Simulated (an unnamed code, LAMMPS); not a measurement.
# Na+ TFSI- in gamma-butyrolactone and tetrahydrofuran at 400 K (107 atoms): a short ab initio trajectory, part 4 of 4

How do the atoms of Na+ TFSI- in gamma-butyrolactone and tetrahydrofuran at 400 K (107 atoms) move, and what local order do they keep?

unnamed code; Kohn-Sham DFT, LDA, PAW (set soft_2), plane waves.

The cell: 2 N, 4 S, 17 O, 28 C, 12 F, 42 H and 2 Na. The network of contacts between molecules at the start is that of the classical potential that made the cell. The functional has no dispersion term. The density was typed from a rule of thumb and may lie off the real one at this temperature. The Brillouin zone is sampled at Γ only, in a cell whose shortest periodic width is 11 Å.

So far. Step 4 (Dynamics started at 400 K): Over the second half of 200 fs the temperature averages 474 K with swings of 31 K r.m.s. The conserved energy stays within 0.12 meV/atom, peak to peak. From first frame to last H has the largest mean square displacement, 1.2 Å² at the end; the farthest move is 2.51 Å. The mean temperature of 474 K lies well off the 400 K of the input: without a thermostat, the energy that the start releases heats the cell.

### Step 6. Single point at the last frame (continued)

A closer look about S9, which bears the longest force: 10 atoms, nearest first, numbered in the order of the input, with positions taken from that point.

| atom | x | y | z | distance (Å) | bonds | Löwdin charge (e) | Fx | Fy | Fz (eV/Å) |
| --- | --- | --- | --- | --- | --- | --- | --- | --- | --- |
| S9 | 0.00 | 0.00 | 0.00 | 0.00 | 4 | 2.17 | 5.44 | -1.57 | -0.42 |
| O11 | 0.06 | -0.83 | -1.20 | 1.46 | 1 | -0.73 | -0.31 | 0.68 | 0.65 |
| N1 | -1.17 | -0.14 | 0.92 | 1.50 | 3 | -0.91 | -2.61 | -0.92 | 0.25 |
| O10 | 1.27 | 0.05 | 0.84 | 1.52 | 2 | -0.75 | -2.92 | 0.10 | -1.58 |
| C12 | -0.06 | 1.73 | -0.45 | 1.79 | 4 | 0.65 | 0.34 | 1.22 | 0.27 |
| F13 | -0.56 | 2.29 | 0.69 | 2.45 | 1 | -0.22 | -0.47 | 0.70 | -1.07 |
| F14 | 1.14 | 2.20 | -0.59 | 2.55 | 1 | -0.19 | 1.48 | 0.32 | 0.02 |
| F15 | -0.67 | 2.10 | -1.58 | 2.71 | 1 | -0.19 | -1.16 | -0.41 | 0.64 |
| S2 | -2.48 | -1.08 | 0.75 | 2.81 | 4 | 2.13 | -0.13 | 0.75 | 1.53 |
| Na106 | 0.50 | 0.20 | 3.21 | 3.26 | 6 | 0.76 | 0.17 | -0.61 | -0.30 |

The column of bonds counts only the pairs H-C within 1.34 Å, C-C within 1.85 Å, C-O within 1.73 Å, C-F within 1.62 Å, C-S within 2.21 Å, O-S within 1.93 Å, O-Na within 3.08 Å, F-Na within 2.73 Å, S-N within 2.02 Å, N-Na within 3.15 Å; other neighbours, such as metal atoms beside each other in a compound, aren't counted, and periodic images can show an atom twice.

### Step 7. A run with a doubtful setting

The input is spoilt on purpose; the run shows how that looks.

The input, input.yaml:

```yaml
crystal:
  lattice:
    - [10.90761, 0.0, 0.0]
    - [0.0, 10.90761, 0.0]
    - [0.0, 0.0, 10.90761]
  atoms:
    [... the 107 atom lines of step 6 ...]
kpoints:
  mp_grid: { grid: [1, 1, 1], kspacing: 0.3 }
hamiltonian:
  xc: lda
scf:
  occupations: { method: fixed }
  max_iter: 75
output:
  forces: true
```

On the command line:

```
$ dft run input.yaml --threads 4 --pin off --max-ram 8192MiB --backend cpu --events-out ev --progress --plain --runs-dir out
```

Log:

```text
Error: invalid value for `kpoints.mp_grid.kspacing`: mutually exclusive with `grid` — set one or the other
```

It took 0.1 s on 4 threads of Arm Neoverse V1, shared host; peak memory 0.09 GiB.

The program refused the input before any cycle.

The program's message: “Error: invalid value for `kpoints.mp_grid.kspacing`: mutually exclusive with `grid` — set one or the other”

The fault in the input: both a k-mesh and a spacing (kpoints.mp_grid.kspacing = 0.3). The fix is to take out kpoints.mp_grid.kspacing.

### Step 8. Changed: hamiltonian.dispersion = "d4" and scf.n_extra_bands = 1

Changed here: hamiltonian.dispersion = "d4" and scf.n_extra_bands = 1.

This step: Kohn-Sham DFT, LDA+D4, PAW (set soft_2), plane waves (unnamed code).

The input, input.yaml:

```yaml
crystal:
  lattice:
    - [10.90761, 0.0, 0.0]
    - [0.0, 10.90761, 0.0]
    - [0.0, 0.0, 10.90761]
  atoms:
    [... the 107 atom lines of step 6 ...]
kpoints:
  mp_grid: { grid: [1, 1, 1] }
hamiltonian:
  xc: lda
  dispersion: d4
scf:
  occupations: { method: fixed }
  n_extra_bands: 1
output:
  forces: true
  stress: true
  populations: true
  dos:
    method: { smearing: { sigma: 0.1 } }
    de: 0.1
    projected: { site_lists: { C: [C], F: [F], H: [H], "N": ["N"], Na: [Na] } }
  eigenvalues: true
```

Log:

```text
Warning: the engine holds no damping parameters fitted to this dispersion correction and functional, so the run takes those fitted to pbe (hamiltonian.dispersion, under Limitations)
[...]
Crystal: 107 atoms, lattice volume = 1297.743 Å³
Basis set: ecut = 420 eV, 25413 PW (Γ)
Bands: 197, of which v1, the nominal top of the filled ones, is band 196 counted from 1 (195 counted from 0)
Symmetry: 1 space group operations
[...]
k-points: 1
[...]
SCF iter   1: F=—  HF=-33569.763791 eV  |F-HF|=—  |Δ(HF+E_count)|=         —  Δρ=1.00e-2  dr2=1.34e0  ethr=1.77e-3  ⟨swp⟩=6.0  Hψ=922  notcnv=0
[...]
SCF iter  11: F=—  HF=-33569.259158 eV  |F-HF|=—  |Δ(HF+E_count)|=   1.71e-6  Δρ=4.07e-6  dr2=3.15e-7  ethr=5.22e-10  ⟨swp⟩=2.0  Hψ=378  notcnv=0
SCF iter  12: F=-33569.259159 eV  HF=-33569.259158 eV  |F-HF|=1.23e-7  |Δ(HF+E_count)|=   5.91e-7  Δρ=2.30e-6  dr2=8.43e-8  ethr=2.55e-11  ⟨swp⟩=8.0  Hψ=1021  notcnv=0
WARN: dispersion: an atom stands within reach of a switch of its C6 between two reference coordination numbers of its element: through that C6 alone, e_disp changes by 0.025 eV or more while the distances to its neighbours run over a stretch of 0.05 Å that contains this geometry (sites counted from 0 in the run's list of atoms or, [...]
SCF 1 converged in 12 iterations: F = -33569.259159 eV  dr2 = 8.43e-8
[...]
SCF converged after 12 iterations
Free energy (F): -33569.259159 eV
[...]
Internal energy: -33569.259159 eV  (E = F + TS)
E sigma→0 (E₀):  -33569.259159 eV
Fermi energy:    -0.242599 eV
[...]
Σ components = -33569.259159   (vs F -33569.259159, Δ=0.00e0)
--- Forces (eV/Å), atoms counted from 1 ---
  atom   1  N     -2.60864317    -0.92427572     0.22730610
  atom   2  S     -0.07398149     0.75442056     1.52480056
  atom   3  O     -0.14445601     1.07074307    -0.08779252
  atom   4  O      1.47499683    -0.51521760     0.25498336
[...]
atom 107  Na     0.12631576     0.31904634     0.08751205
  max |Σ_I F_I| component: 1.47e-4 eV/Å
--- Stress (GPa, compression-positive) ---
       -1.004389       2.159848      -0.660129
        2.159848      -2.307403      -0.935672
       -0.660129      -0.935672      -3.593202
  P = ⅓ Tr σ = -2.3017 GPa (-23.017 kbar)
--- Band table (eV) ---
[...]
--- Löwdin populations: 107 sites ---
  site symbol       q [e]
     0      N      5.9129
     1      S      3.8741
     2      O      6.6930
[...]
106     Na      8.2320
  spilling = 0.013120 (of n_electrons = 392.000000)
```

Elapsed: 16 s, on 4 threads; peak memory 1.2 GiB.

The program notes that the dispersion model switches parameters near this geometry. Further notices: dispersion damping borrowed.

Geometry and reference: those of the single point at the last frame.

Forces differ from those of the single point at the last frame by 9.5 meV/Å r.m.s., 0.90 % of their size; the pressure by -0.69 GPa. The program warns that the dispersion model switches parameters near this geometry, so part of the change in forces and pressure may be an artefact.

### Step 9. Results

```yaml
mean_temperature_second_half: 474.2 K
temperature_swing_second_half: 31.18 K
slope_of_the_conserved_energy_against_time_by_least_squares: -0.0271 meV/atom/ps
free_energy_per_atom: -313.6755 eV/atom
pressure: -1.617 GPa
r_m_s_force_component: 1.057 eV/Å
spacing_of_highest_filled_and_lowest_empty_level: 4.067 eV
wall_time_of_the_4_dft_runs: 35 min
```

What this shows: Over the second half of 200 fs the temperature averages 474 K with swings of 31 K r.m.s. The conserved energy stays within 0.12 meV/atom, peak to peak. The mean temperature of 474 K lies well off the 400 K of the input: without a thermostat, the energy that the start releases heats the cell. The run spans 0.20 ps, too short for its means to be equilibrium values. Filled and empty levels are parted by 4.07 eV (at Γ alone); a local or semilocal functional tends to put such gaps too low. In a disordered cell it changes from sample to sample and from frame to frame.

**Limits.** The pressure of -1.6 GPa is that of one thermal frame at a volume set beforehand, without the kinetic term and with the strain of bonds inside molecules.

[Logs are printed without paths, hosts, clocks, repeated set-up lines and the standing remarks that a program may print on its own settings, such as how far it seeks lower states.]

[Hosts, paths, dates, database ids (printed as entryN), source tags and the programs' standing remarks are cut or masked in the printed files.]
